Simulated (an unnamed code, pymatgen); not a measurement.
**BaAgS2, a series: vacancies on the S site 4**

Space group Cmcm (no. 63), a = 4.4246 Å, b = 20.5898 Å, c = 4.9833 Å.

```
site  atom    x       y    z
  4c    Ba  1/2  0.8336  3/4
  4c    Ag  1/2  0.5630  3/4
  4c     S    0  0.9451  3/4
  4c     S  1/2  0.6814  3/4
```

A made-up structure: cell and coordinates come from a PBE relaxation of a made-up starting structure.

Calculated pattern (pymatgen): kinematic powder X-ray diffraction, neutral independent atoms without anomalous dispersion, Lorentz-polarisation factor of an unpolarised beam without monochromator, isotropic B of 0.57 Å² (Ba), 0.64 Å² (Ag) and 0.86 Å² (S).

Radiation: Cu Kα (mean) X-rays, λ = 1.54184 Å; lines of intensity 0.1 or more. Sites are counted in the order of the table. The series: vacancies on the S site 4. At x = 0.3 the mixed sites hold 0.7 S (multiplicity 4), and the other members scale with x.

Line positions don't change along the series; relative intensities do.

| 2θ (°) | hkl | x = 0 | 0.1 | 0.2 | 0.3 |
| --- | --- | --- | --- | --- | --- |
| 8.59 | 020 | 3.5 | 4.7 | 6.1 | 7.8 |
| 17.23 | 040 | 10.9 | 11.1 | 11.3 | 11.6 |
| 19.79 | 021 | 3.0 | 3.8 | 4.6 | 5.5 |
| 20.53 | 110 | 24.5 | 24.6 | 24.6 | 24.6 |
| 23.93 | 130 | 55.7 | 60.2 | 65.0 | 70.3 |
| 24.87 | 041 | 50.6 | 54.7 | 59.1 | 64.0 |
| 25.96 | 060 | 3.6 | 3.4 | 3.2 | 3.0 |
| 27.30 | 111 | 100.0 | 100.0 | 100.0 | 100.0 |
| 29.64 | 150 | 9.7 | 10.7 | 11.8 | 13.0 |
| 29.98 | 131 | 11.3 | 12.0 | 12.8 | 13.6 |
| 31.66 | 061 | 5.0 | 4.9 | 4.8 | 4.7 |
| 34.78 | 151 | 6.3 | 6.1 | 6.0 | 5.8 |
| 34.86 | 080 | 23.4 | 23.6 | 23.8 | 24.0 |
| 36.05 | 002 | 35.8 | 36.3 | 36.8 | 37.4 |
| 36.69 | 170 | 28.6 | 29.5 | 30.4 | 31.4 |
| 37.12 | 022 | 0.2 | 0.3 | 0.3 | 0.4 |
| 39.40 | 081 | 8.3 | 8.8 | 9.3 | 9.8 |
| 40.21 | 042 | 2.4 | 2.5 | 2.5 | 2.6 |
| 40.79 | 200 | 24.6 | 24.9 | 25.3 | 25.7 |
| 41.06 | 171 | 27.5 | 27.4 | 27.3 | 27.2 |
| 41.76 | 220 | 0.1 | 0.2 | 0.2 | 0.3 |
| 41.84 | 112 | 6.2 | 6.2 | 6.2 | 6.2 |
| 43.73 | 132 | 21.4 | 23.0 | 24.8 | 26.7 |
| 43.98 | 0 10 0 | 5.4 | 5.7 | 6.0 | 6.3 |
| 44.58 | 240 | 1.8 | 1.8 | 1.9 | 1.9 |
| 44.59 | 190 | 0.2 | 0.2 | 0.1 | 0.1 |
| 44.96 | 062 | 1.5 | 1.4 | 1.4 | 1.3 |
| 45.73 | 221 | 0.7 | 0.8 | 1.0 | 1.2 |
| 47.33 | 152 | 5.1 | 5.6 | 6.2 | 6.8 |
| 47.80 | 0 10 1 | <0.1 | <0.1 | 0.1 | 0.2 |
| 48.36 | 241 | 16.7 | 17.9 | 19.3 | 20.7 |
| 48.37 | 191 | 2.8 | 2.7 | 2.6 | 2.5 |
| 48.99 | 260 | 1.2 | 1.1 | 1.1 | 1.0 |

Among lines that reach an intensity of 2 and stay in both lists, at x = 0.3 020 rises most in proportion (3.5 to 7.8) and 060 falls most (3.6 to 3.0). Each list is scaled to its own strongest line, so a change of that line moves all others; ratios of lines are what counts.

The same ends with neutrons of λ = 2.41 Å (isotropic B of 0.79 Å² (Ba), 1.01 Å² (Ag) and 1.45 Å² (S)), 2θ from 0° to 85°, the lines of either list (24 at most); a dash means under 0.1:

```
2θ (°)     hkl  x = 0    0.3
 13.44     020   13.8   27.5
 27.08     040    5.7    6.3
 31.17     021      -    0.4
 32.35     110   57.4   62.6
 37.81     130   33.9   53.1
 39.34     041   19.6   32.9
 41.12     060    1.4    0.6
 43.29     111  100.0  100.0
 47.12     150    5.4   10.1
 47.70     131    6.6    9.7
 50.47     061    5.5    5.0
 55.70     151   10.2    9.2
 55.83     080   43.1   46.4
 57.84     002   59.9   65.6
 58.94     170   46.9   55.9
 59.68     022    1.6    3.1
 63.60     081    8.7   11.6
 65.00     042    2.4    2.6
 66.00     200   48.1   52.7
 66.48     171   38.3   36.8
 67.71     220    1.3    2.5
 67.85     112   29.7   32.4
 71.20     132   23.1   35.8
 71.64  0 10 0   10.4   13.7
```

Measured cost of this study's runs, whether or not they are used above (BaAgS2), all on 4 threads of Arm Neoverse V2, shared host:

| program | run | level | atoms | k-mesh | cutoff | runs | wall time |
| --- | --- | --- | --- | --- | --- | --- | --- |
| pymatgen | X-ray powder pattern | – | – | – | – | 4 | 1.2 to 1.4 s each |
| pymatgen | neutron powder pattern | – | – | – | – | 2 | 1.2 s each |
| unnamed code | cell relaxation | PBE | 8 | 6×6×6 | 420 eV | 1 | 45 s |

[Logs are printed without paths, hosts, clocks, repeated set-up lines and the standing remarks that a program may print on its own settings, such as how far it seeks lower states.]

[A formula made up here can match a known compound.]
